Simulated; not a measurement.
The crystal is Hf2CO2 (MXene monolayer).

The cell holds 5 atoms: 1 C, 2 Hf and 2 O. Cell: a = 3.261 Å, b = 3.261 Å, c = 32.500 Å, α = 90.0°, β = 90.0°, γ = 120.0°. Vacuum lies along c.

```
C Hf O
1.0
     3.26070    0.00000    0.00000
    -1.63035    2.82385    0.00000
     0.00000    0.00000   32.50000
C Hf O
1 2 2
Direct
  0.00000 0.00000 0.50000
  0.33333 0.66667 0.54234
  0.66667 0.33333 0.45766
  0.66667 0.33333 0.57122
  0.33333 0.66667 0.42878
```

The structure was relaxed with PBE-D3(BJ). At the settings of the band run the largest force is still 0.06 eV/Å. The runs that relaxed it are not among those shown. Spin-orbit coupling is left out unless a run names it. PAW set soft_2, made with PBE.

Gaps computed with an electronic-structure code without a self-energy: PBE 0.96 eV and PBE+SOC 0.93 eV.

Question: What gap should G0W0 on PBE give (6×6×1 mesh, 205 empty bands, screening to 45 eV, default PAW files)?

About 1.73 eV: on its mesh the run moves the gap from 0.96 eV by +0.76 eV. Spin-orbit coupling is not in that value; its −0.04 eV at the PBE level would bring it to about 1.69 eV. Bands and cutoff are finite, so the gap is not at the basis limit. The miss can reach some tenths of an eV and take either sign; the mesh is an error of its own. The mesh in the plane is coarse for a sheet; gap and any exciton binding can still move on denser ones. The many-body steps are scalar-relativistic: spin-orbit coupling is not in them.

Wall times in the study that this comes from, which may hold more runs than are used here (Hf2CO2, cutoff 420 eV), all on 4 threads of Arm Neoverse V2, shared host:

| run | level | atoms | k-mesh | empty bands | screening cutoff | frequencies | wall time |
| --- | --- | --- | --- | --- | --- | --- | --- |
| cell relaxation | PBE-D3(BJ) | 5 | 9×9×1 | – | – | – | 16 s |
| SCF and bands | PBE | 5 | 6×6×1 | – | – | – | 3.7 s |
| G0W0 | PBE | 5 | 6×6×1 | 205 | 45 eV | contour deformation | 38 s |
| SCF and bands | HSE06 | 5 | 6×6×1 | – | – | – | 57 s |
| SCF and bands | PBE, spin-orbit | 5 | 6×6×1 | – | – | – | 16 s |
| G0W0 | PBE | 5 | 6×6×1 | 84 | 25 eV | contour deformation | 17 s |
| cell relaxation | PBE-D3(BJ) | 10 | 9×9×1 | – | – | – | 2.2 min |
| SCF and bands | PBE | 10 | 6×6×1 | – | – | – | 11 s |
| SCF | PBE | 10 | 12×12×1 | – | – | – | 20 s |
| G0W0 | PBE | 10 | 6×6×1 | 289 | 45 eV | contour deformation | 2.8 min |
| SCF and bands | HSE06 | 10 | 6×6×1 | – | – | – | 2.7 min |
| SCF and bands | PBE, spin-orbit | 10 | 6×6×1 | – | – | – | 63 s |
| G0W0 | PBE | 10 | 6×6×1 | 119 | 25 eV | contour deformation | 75 s |

[Paths, hosts, dates, memory and timing lines, banners, echoed tables and standing remarks are left out of the program output.]

[Logs are printed without paths, hosts, clocks, repeated set-up lines and the standing remarks that a program may print on its own settings, such as how far it seeks lower states.]

[Runs of the session that timed out or met a known fault of the program may be left out.]

[Cells called generated may have been cut or substituted from an entry of the Crystallography Open Database or the Materials Project.]

[Hosts, paths, dates, database ids (printed as entryN), source tags and the programs' standing remarks are cut or masked in the printed files.]
